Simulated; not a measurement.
# HfTe2 monolayer (1T) under biaxial strain in the plane of the sheet

Aim: how do the optical modes of HfTe2 monolayer (1T) shift and split under this strain?

Main program and level: unnamed code; DFT PBEsol, scalar-relativistic, plane waves, PAW; PAW set soft_1.

**1. Set-up**

The cell holds 3 atoms: 1 Hf and 2 Te. Cell: a = 3.950 Å, b = 3.950 Å, c = 30.424 Å, α = 90.0°, β = 90.0°, γ = 120.0°. Vacuum lies along c. The height across the vacuum is the one that the program set for its solve, not the one typed.

**2. A rough relaxation first**

The start is far from rest, so a relaxation with loose tolerances brings it close first. The program lengthens the typed cell of 20.0 Å along the normal to 30.4 Å, as its cut-off of the electrostatics needs, and moves no atom.

The input, input.yaml:

```yaml
crystal:
  lattice:
    - [3.95, 0.0, 0.0]
    - [-1.975, 3.4208, 0.0]
    - [0.0, 0.0, 20.0]
  atoms:
    - { symbol: Hf, position: [0.0, 0.0, 0.5] }
    - { symbol: Te, position: [0.333333, 0.666667, 0.5828] }
    - { symbol: Te, position: [0.666667, 0.333333, 0.4172] }
  periodic: [true, true, false]
kpoints:
  mp_grid: { grid: [6, 6, 1] }
hamiltonian:
  xc: pbesol
  pseudopotentials: { kind: paw, paw: { folder: soft_1 }, xc_functional: pbe }
scf:
  occupations: { method: gaussian, width: 0.1 }
output:
  forces: true
  stress: true
  eigenvalues: true
relax:
  adjacent_minimum: "off"
  f_tol: 0.05
  max_steps: 80
  cell: { stress_2d_tol: 0.02 }
```

Started as:

```
$ dft run input.yaml --threads 4 --pin off --max-ram 16384MiB --backend cpu --events-out ev --progress --plain --runs-dir out
```

Numbers of over 12 decimals in the logs are rounded to 6 here.

The log of the run:

```text
[...]
F+E_penalty+E_count = -29404.30139577 eV   max|allowed force component| = 2.130e-3 eV/Å   (the final SCF, on the basis selected at the relaxed cell)
  cell:  # Å, volume = 399.6400 Å³
    - [3.894583, 0.0, 0]
    - [-1.947292, 3.372808, 0]
    - [0, 0, 30.424]
  atoms:
    - { symbol: Hf, position: [0, 0, 0.328688] }
    - { symbol: Te, position: [0.333333, 0.666667, 0.386933] }
    - { symbol: Te, position: [0.666667, 0.333333, 0.270443] }
[key lines of the parts left out:]
SCF converged after 7 iterations
Free energy (F): -29404.301396 eV
Fermi energy:    -4.824335 eV
P = ½ c Tr σ = -0.0009 N/m
```

Elapsed: 14 s, on 4 threads of Arm Neoverse V1, shared host; peak memory 0.77 GiB; 54 s of CPU time.

Relaxation path:

| step | energy less that of the first step (eV) | largest force component (eV/Å) | volume (Å³) |
| --- | --- | --- | --- |
| 1 | 0.0000 | 0.9038 | 411.09 |
| 2 | -0.0034 | 0.8536 | 408.51 |
| 3 | -0.0928 | 0.0472 | 404.00 |
| 4 | -0.0948 | 0.0143 | 400.73 |
| 5 | -0.0950 | 0.0019 | 399.64 |
| 6* | -0.0944 | 0.0021 | 399.64 |

Relaxation steps marked * repeat the geometry before them on a plane-wave basis chosen anew for their cell, so energy and pressure can jump there.

The run keeps the 12 symmetry operations that it works with, so distortions that break them were not tested.

| cell as run | before | after | change |
| --- | --- | --- | --- |
| a (Å) | 3.950 | 3.895 | -1.4 % |
| b (Å) | 3.950 | 3.895 | -1.4 % |

The atoms that moved most (Å, along periodic axes as changes of fractional coordinates times the final cell, across vacuum about the mean position):

| atom | dx | dy | dz | length |
| --- | --- | --- | --- | --- |
| Te2 | 0.000 | 0.000 | 0.116 | 0.116 |
| Te3 | 0.000 | 0.000 | -0.116 | 0.116 |

Final coordinates:

```xyz
3
Lattice="3.8946 0.0000 0.0000 -1.9473 3.3728 0.0000 0.0000 0.0000 30.4240" Properties=species:S:1:pos:R:3
Hf    0.0000    0.0000   10.0000
Te    0.0000    2.2485   11.7721
Te    1.9473    1.1243    8.2279
```

This step gave:

| Item | Value |
| --- | --- |
| gap on the k-mesh | 0 eV |
| area per atom | 4.379 Å² |

The relaxation ends with a largest force component of 0.0021 eV/Å.

**3. Relaxation**

The cell and atoms are relaxed, since residual forces and stress would shift the frequencies.

The input, input.yaml:

```yaml
crystal:
  lattice:
    - [3.8945834313, 0.0, 0.0]
    - [-1.9472917157, 3.3728081887, 0.0]
    - [0.0, 0.0, 30.424]
  atoms:
    - { symbol: Hf, position: [0.0, 0.0, 0.328687878] }
    - { symbol: Te, position: [0.3333333333, 0.6666666667, 0.3869332249] }
    - { symbol: Te, position: [0.6666666667, 0.3333333333, 0.2704425311] }
  periodic: [true, true, false]
kpoints:
  mp_grid: { grid: [12, 12, 1] }
hamiltonian:
  xc: pbesol
  pseudopotentials: { kind: paw, paw: { folder: soft_1 }, xc_functional: pbe }
scf:
  occupations: { method: gaussian, width: 0.1 }
output:
  forces: true
  stress: true
  eigenvalues: true
  write_density: true
  write_potential: true
  elf: true
  volumetric_format: npy
relax:
  adjacent_minimum: "off"
  f_tol: 0.005
  max_steps: 80
  cell: { stress_2d_tol: 0.02 }
```

The log of the run:

```text
[...]
Crystal: 3 atoms, lattice volume = 399.640 Å³
Basis set: ecut = 420 eV, 7913 PW (Γ), exchange–correlation on 54×54×432 points (8 copies of the dense FFT grid, shifted against one another)
Bands: 35, of which v1, the nominal top of the filled ones, is band 29 counted from 1 (28 counted from 0)
Symmetry: 12 space group operations
[...]
k-points: 19 of 144
[...]
SCF iter  10: F=-29404.317724 eV  HF=-29404.317724 eV  |F-HF|=2.81e-9  |Δ(HF+E_count)|=   4.16e-8  Δρ=2.74e-7  dr2=2.81e-10  ethr=5.58e-12  ⟨swp⟩=10.8  Hψ=5183  notcnv=0
SCF 1 converged in 10 iterations: F = -29404.317724 eV  dr2 = 2.81e-10
[...]
relax step   1: F+E_penalty+E_count = -29404.31772397 eV  Δ(F+E_penalty+E_count) = +0.000e0 eV  max|allowed force component| = 3.117e-2 eV/Å  Δτ_max = 0.0000 Å  P = -0.174 N/m  Ω = 399.640 Å³  fix = [c, alpha, beta]  reactions: c -0.000 N/m  (10 SCF iters, dr2 threshold 1.00e-7 eV, accepted)
Crystal: 3 atoms, lattice volume = 396.981 Å³
Basis set: ecut = 420 eV, 7853 PW (Γ), exchange–correlation on 54×54×432 points (8 copies of the dense FFT grid, shifted against one another)
[...]
SCF iter   5: F=-29404.318306 eV  HF=-29404.318306 eV  |F-HF|=1.76e-8  |Δ(HF+E_count)|=   3.12e-8  Δρ=3.38e-6  dr2=5.40e-8  ethr=1.05e-10  ⟨swp⟩=20.8  Hψ=7309  notcnv=0
SCF 2 converged in 5 iterations: F = -29404.318306 eV  dr2 = 5.40e-8
relax step   2: F+E_penalty+E_count = -29404.31830586 eV  Δ(F+E_penalty+E_count) = -5.819e-4 eV  max|allowed force component| = 6.904e-2 eV/Å  Δτ_max = 0.0166 Å  P = -0.206 N/m  Ω = 396.981 Å³  energy of the carried Pulay correction = +1.402e-4 eV  fix = [c, alpha, beta]  reactions: c -0.000 N/m  (5 SCF iters, dr2 threshold 6.07e-8 eV, accepted)
Crystal: 3 atoms, lattice volume = 396.990 Å³
[...]
SCF iter   5: F=-29404.318786 eV  HF=-29404.318786 eV  |F-HF|=1.79e-8  |Δ(HF+E_count)|=   1.20e-8  Δρ=1.77e-6  dr2=9.77e-9  ethr=1.71e-10  ⟨swp⟩=11.6  Hψ=5861  notcnv=0
SCF 3 converged in 5 iterations: F = -29404.318786 eV  dr2 = 9.77e-9
relax step   3: F+E_penalty+E_count = -29404.31878570 eV  Δ(F+E_penalty+E_count) = -4.798e-4 eV  max|allowed force component| = 1.403e-2 eV/Å  Δτ_max = 0.0058 Å  P = -0.091 N/m  Ω = 396.990 Å³  energy of the carried Pulay correction = +1.398e-4 eV  fix = [c, alpha, beta]  reactions: c -0.000 N/m  (5 SCF iters, dr2 threshold 2.98e-7 eV, accepted)
[...]
relax step   4: F+E_penalty+E_count = -29404.31888766 eV  Δ(F+E_penalty+E_count) = -1.020e-4 eV  max|allowed force component| = 1.712e-4 eV/Å  Δτ_max = 0.0001 Å  P = -0.013 N/m  Ω = 396.362 Å³  energy of the carried Pulay correction = +1.731e-4 eV  fix = [c, alpha, beta]  reactions: c -0.000 N/m  (5 SCF iters, dr2 threshold 1.23e-8 eV, accepted)
[...]
SCF iter   1: F=—  HF=-29404.318628 eV  |F-HF|=—  |Δ(HF+E_count)|=         —  Δρ=7.21e-6  dr2=1.34e-7  ethr=4.04e-7  ⟨swp⟩=6.5  Hψ=6546  notcnv=0
eigensolver tolerance schedule: the retry pair's looser diagonalisation over-reported the residual by 1742.60 of it (diagonalisation noise at 0.29 of the residual, at the tolerance the schedule requests for it); recorded, not acted on — ethr = c·dr2/N_el stays at c = 1.0e-1
[...]
SCF iter   2: F=—  HF=-29404.318707 eV  |F-HF|=—  |Δ(HF+E_count)|=   7.92e-5  Δρ=1.09e-5  dr2=5.02e-7  ethr=2.32e-10  ⟨swp⟩=5.5  Hψ=2429  notcnv=0
[...]
SCF iter   8: F=-29404.318707 eV  HF=-29404.318707 eV  |F-HF|=1.27e-10  |Δ(HF+E_count)|=  8.00e-11  Δρ=1.26e-8  dr2=6.74e-13  ethr=1.00e-12  ⟨swp⟩=14.1  Hψ=4683  notcnv=0
SCF 5 converged in 8 iterations: F = -29404.318707 eV  dr2 = 6.74e-13
relax step   5: F+E_penalty+E_count = -29404.31870690 eV  Δ(F+E_penalty+E_count) = +1.808e-4 eV  max|allowed force component| = 2.418e-4 eV/Å  Δτ_max = 0.0000 Å  P = -0.013 N/m  Ω = 396.362 Å³  fix = [c, alpha, beta]  reactions: c -0.000 N/m  stress off target by 1.34e-2 N/m on what of the cell is left free  SCF on the basis re-selected at this cell (its energy is not comparable with the rows above)  (8 SCF iters)
[...]
WARN: The input density's exchange-correlation potential varies sharply where the density is thin. Do not read a vacuum level from v_tot or v_xc, or from such a field of the output density. On a cell that repeats whose density bears no net charge and no dipole along the vacuum's axis use v_es (v_loc + v_h of the components); under efield.dipole_correction with no amplitude use v_es + v_field, which holds any external [...]
SCF converged after 8 iterations
Free energy (F): -29404.318707 eV
[...]
Internal energy: -29404.314656 eV  (E = F + TS)
E sigma→0 (E₀):  -29404.316681 eV
Entropy (-TS):   -0.004051 eV (-1.350 meV/atom)
Fermi energy:    -4.760713 eV
[...]
--- Forces (eV/Å), atoms counted from 1 ---
  atom   1  Hf     0.00000000     0.00000000     0.00000000
  atom   2  Te     0.00000000    -0.00000000     0.00024185
  atom   3  Te    -0.00000000     0.00000000    -0.00024185
  max |Σ_I F_I| component: 6.94e-18 eV/Å
--- 2D stress c σ (N/m, compression-positive) ---
       -0.013399      -0.000000       0.000000
       -0.000000      -0.013399      -0.000000
        0.000000      -0.000000      -0.000000
  P = ½ c Tr σ = -0.0134 N/m
--- Band table (eV; the first three rows and the last of 19) ---
  k-point 0: bands = [... 25 lower, -6.6932, -6.3011, -4.1975, -4.1975, -3.8200, -3.7561, -3.7561, -0.8092, ... 2 higher]
  k-point 1: bands = [... 25 lower, -6.6701, -6.0146, -5.0767, -4.6372, -3.8562, -3.3259, -3.3216, -0.9685 (-0.9685°), ... 2 higher]
  k-point 2: bands = [... 25 lower, -6.6278, -6.3358, -5.8076, -5.1491, -4.0676, -2.9713, -2.8410, -1.4291 (-1.4291°), ... 2 higher]
  k-point 18: bands = [... 25 lower, -8.5185, -7.3725, -6.9910, -6.9910, -3.0530, -2.6431, -2.6431, -0.7602, ... 2 higher]
  ° read free of the cell's end (the report's vacuum.weakly_bound_levels)
--- Relaxed structure (4 steps of the walk, 4 accepted, 1 SCFs on fresh bases) ---
[...]
cell:  # Å, volume = 396.3620 Å³
    - [3.878578, 2.874880433854596e-11, 0]
    - [-1.939289, 3.358947, 0]
    - [0, 0, 30.424]
  atoms:
    - { symbol: Hf, position: [0, 0, 0.328688] }
    - { symbol: Te, position: [0.333333, 0.666667, 0.387283] }
    - { symbol: Te, position: [0.666667, 0.333333, 0.270093] }
```

Elapsed: 30 s, on 4 threads; peak memory 0.85 GiB.

Relaxation path:

| step | energy less that of the first step (eV) | largest force component (eV/Å) | volume (Å³) |
| --- | --- | --- | --- |
| 1 | 0.0000 | 0.0312 | 399.64 |
| 2 | -0.0006 | 0.0690 | 396.98 |
| 3 | -0.0011 | 0.0140 | 396.99 |
| 4 | -0.0012 | 0.0002 | 396.36 |
| 5* | -0.0010 | 0.0002 | 396.36 |

Relaxation steps marked * repeat the geometry before them on a plane-wave basis chosen anew for their cell, so energy and pressure can jump there.

Forces are held to the 12 operations that the run works with; a distortion that breaks them can't arise in this run.

| cell as run | before | after | change |
| --- | --- | --- | --- |
| a (Å) | 3.895 | 3.879 | -0.4 % |
| b (Å) | 3.895 | 3.879 | -0.4 % |

The atoms that moved most (Å, along periodic axes as changes of fractional coordinates times the final cell, across vacuum about the mean position):

| atom | dx | dy | dz | length |
| --- | --- | --- | --- | --- |
| Te2 | 0.000 | 0.000 | 0.011 | 0.011 |
| Te3 | 0.000 | 0.000 | -0.011 | 0.011 |

Final coordinates:

```xyz
3
Lattice="3.8786 0.0000 0.0000 -1.9393 3.3589 0.0000 0.0000 0.0000 30.4240" Properties=species:S:1:pos:R:3
Hf    0.0000    0.0000   10.0000
Te    0.0000    2.2393   11.7827
Te    1.9393    1.1196    8.2173
```

Numbers from this step:

```yaml
area_per_atom: 4.343 Å²
```

ELF in the ac plane at fractional y = 0.000, with atoms of Hf within 0.2 Å of it. It is the smooth field of the valence electrons, not physical close to the nuclei.

Ten even steps from '0' (0.00) to '9' (0.64), each cell a mean:
```
00000000000000
00000000000000
00000000000000
00000000000000
00000000000000
00000000000000
00000000000000
00000000000000
00000000000000
00000000000000
00000000000000
00000000000000
00000000000000
00024688763100
12479999999631
88644677754578
98744577654589
12479999999631
00125788864200
00000011000000
00000000000000
00000000000000
00000000000000
00000000000000
```
Columns run along a (3.9 Å), rows up along c (30.4 Å). Atoms in or near the plane, at fractional coordinates: Hf at (0.00, 0.33).

Electrostatic potential energy in the ac plane at fractional y = 0.000, with atoms of Hf within 0.2 Å of it. With pseudopotentials it is smooth inside the atoms' cores, unlike the true potential.

Values in eV, 24 rows by 14 columns, each cell a mean:
```
  0   0   0   0   0   0   0   0   0   0   0   0   0   0
  0   0   0   0   0   0   0   0   0   0   0   0   0   0
  0   0   0   0   0   0   0   0   0   0   0   0   0   0
  0   0   0   0   0   0   0   0   0   0   0   0   0   0
  0   0   0   0   0   0   0   0   0   0   0   0   0   0
  0   0   0   0   0   0   0   0   0   0   0   0   0   0
  0   0   0   0   0   0   0   0   0   0   0   0   0   0
  0   0   0   0   0   0   0   0   0   0   0   0   0   0
  0   0   0   0   0   0   0   0   0   0   0   0   0   0
  0   0   0   0   0   0   0   0   0   0   0   0   0   0
  0   0   0   0   0   0   0   0   0   0   0   0   0   0
  0   0   0   0   0   0   0   0   0   0   0   0   0   0
  0   0   0   0   0   0   0   0   0   0   0   0   0   0
  0   0   0  -1  -1  -1  -1  -2  -1  -1  -1   0   0   0
 -3  -2  -3  -3  -5  -7  -9 -10  -8  -6  -4  -3  -2  -2
-16 -15 -14 -13  -9  -6  -5  -4  -5  -6 -10 -13 -15 -15
-16 -16 -15 -13  -9  -6  -4  -4  -5  -7 -11 -14 -15 -16
 -3  -3  -3  -3  -5  -7  -9 -10  -9  -6  -4  -3  -3  -3
  0   0   0  -1  -1  -1  -2  -2  -2  -1  -1  -1   0   0
  0   0   0   0   0   0   0   0   0   0   0   0   0   0
  0   0   0   0   0   0   0   0   0   0   0   0   0   0
  0   0   0   0   0   0   0   0   0   0   0   0   0   0
  0   0   0   0   0   0   0   0   0   0   0   0   0   0
  0   0   0   0   0   0   0   0   0   0   0   0   0   0
```
Columns run along a (3.9 Å; values clipped at the 3rd and 97th percentile), rows up along c (30.4 Å). Atoms in or near the plane, at fractional coordinates: Hf at (0.00, 0.33).

Valence density in the ac plane at fractional y = 0.000, with atoms of Hf within 0.2 Å of it. It is the smooth field of the valence electrons, not physical close to the nuclei.

Values in e/Å³, 24 rows by 14 columns, each cell a mean:
```
 0  0  0  0  0  0  0  0  0  0  0  0  0  0
 0  0  0  0  0  0  0  0  0  0  0  0  0  0
 0  0  0  0  0  0  0  0  0  0  0  0  0  0
 0  0  0  0  0  0  0  0  0  0  0  0  0  0
 0  0  0  0  0  0  0  0  0  0  0  0  0  0
 0  0  0  0  0  0  0  0  0  0  0  0  0  0
 0  0  0  0  0  0  0  0  0  0  0  0  0  0
 0  0  0  0  0  0  0  0  0  0  0  0  0  0
 0  0  0  0  0  0  0  0  0  0  0  0  0  0
 0  0  0  0  0  0  0  0  0  0  0  0  0  0
 0  0  0  0  0  0  0  0  0  0  0  0  0  0
 0  0  0  0  0  0  0  0  0  0  0  0  0  0
 0  0  0  0  0  0  0  0  0  0  0  0  0  0
 0  0  0  0  0  0  0  0  0  0  0  0  0  0
 0  0  0  0  0  0  0  0  0  0  0  0  0  0
13  8  2  1  0  0  0  0  0  0  0  1  4 10
17 10  3  1  0  0  0  0  0  0  0  1  4 12
 0  0  0  0  0  0  0  0  0  0  0  0  0  0
 0  0  0  0  0  0  0  0  0  0  0  0  0  0
 0  0  0  0  0  0  0  0  0  0  0  0  0  0
 0  0  0  0  0  0  0  0  0  0  0  0  0  0
 0  0  0  0  0  0  0  0  0  0  0  0  0  0
 0  0  0  0  0  0  0  0  0  0  0  0  0  0
 0  0  0  0  0  0  0  0  0  0  0  0  0  0
```
Columns run along a (3.9 Å), rows up along c (30.4 Å). Atoms in or near the plane, at fractional coordinates: Hf at (0.00, 0.33).

**4. Tight relaxation**

Phonons need small forces and stress, so the relaxation is finished with tight tolerances on 12×12×1 k points.

input.yaml, the sections that differ from step 3:

```yaml
crystal:
  lattice:
    - [3.8785781719, 0.0, 0.0]
    - [-1.939289086, 3.3589472274, 0.0]
    - [0.0, 0.0, 30.424]
  atoms:
    - { symbol: Hf, position: [0.0, 0.0, 0.328687878] }
    - { symbol: Te, position: [0.3333333333, 0.6666666667, 0.3872831762] }
    - { symbol: Te, position: [0.6666666667, 0.3333333333, 0.2700925798] }
  periodic: [true, true, false]
scf:
  occupations: { method: methfessel_paxton, width: 0.2 }
output:
  forces: true
  stress: true
  eigenvalues: true
relax:
  adjacent_minimum: "off"
  f_tol: 0.001
  max_steps: 60
  cell: { stress_2d_tol: 0.002 }
# kpoints, hamiltonian: as in step 3
```

The log of the run:

```text
[...]
Crystal: 3 atoms, lattice volume = 396.362 Å³
Basis set: ecut = 420 eV, 7829 PW (Γ), exchange–correlation on 54×54×432 points (8 copies of the dense FFT grid, shifted against one another)
Bands: 35, of which v1, the nominal top of the filled ones, is band 29 counted from 1 (28 counted from 0)
Symmetry: 12 space group operations
[...]
k-points: 19 of 144
[...]
° read free of the cell's end (the report's vacuum.weakly_bound_levels)
--- Relaxed structure (5 steps of the walk, 4 accepted, 1 SCFs on fresh bases) ---
[...]
cell:  # Å, volume = 396.7108 Å³
    - [3.880284, 2.8880273286650298e-11, 0]
    - [-1.940142, 3.360425, 0]
    - [0, 0, 30.424]
  atoms:
    - { symbol: Hf, position: [0, 0, 0.328688] }
    - { symbol: Te, position: [0.333333, 0.666667, 0.387239] }
    - { symbol: Te, position: [0.666667, 0.333333, 0.270137] }
[key lines of the parts left out:]
SCF converged after 9 iterations
Free energy (F): -29404.317226 eV
Fermi energy:    -4.760968 eV
P = ½ c Tr σ = 0.0003 N/m
```

It took 33 s on 4 threads; peak memory 0.86 GiB; 2.1 min of CPU time.

Little changed from the start: no atom moved by 0.005 Å and no cell edge by 0.1 %.

This step gave:

```yaml
area_per_atom: 4.346 Å²
```

The largest force component left is 0.0058 meV/Å, within the tolerances set.

(Part 1 of 2 ends here.)

[Logs are printed without paths, hosts, clocks, repeated set-up lines and the standing remarks that a program may print on its own settings, such as how far it seeks lower states.]

[Hosts, paths, dates, database ids (printed as entryN), source tags and the programs' standing remarks are cut or masked in the printed files.]
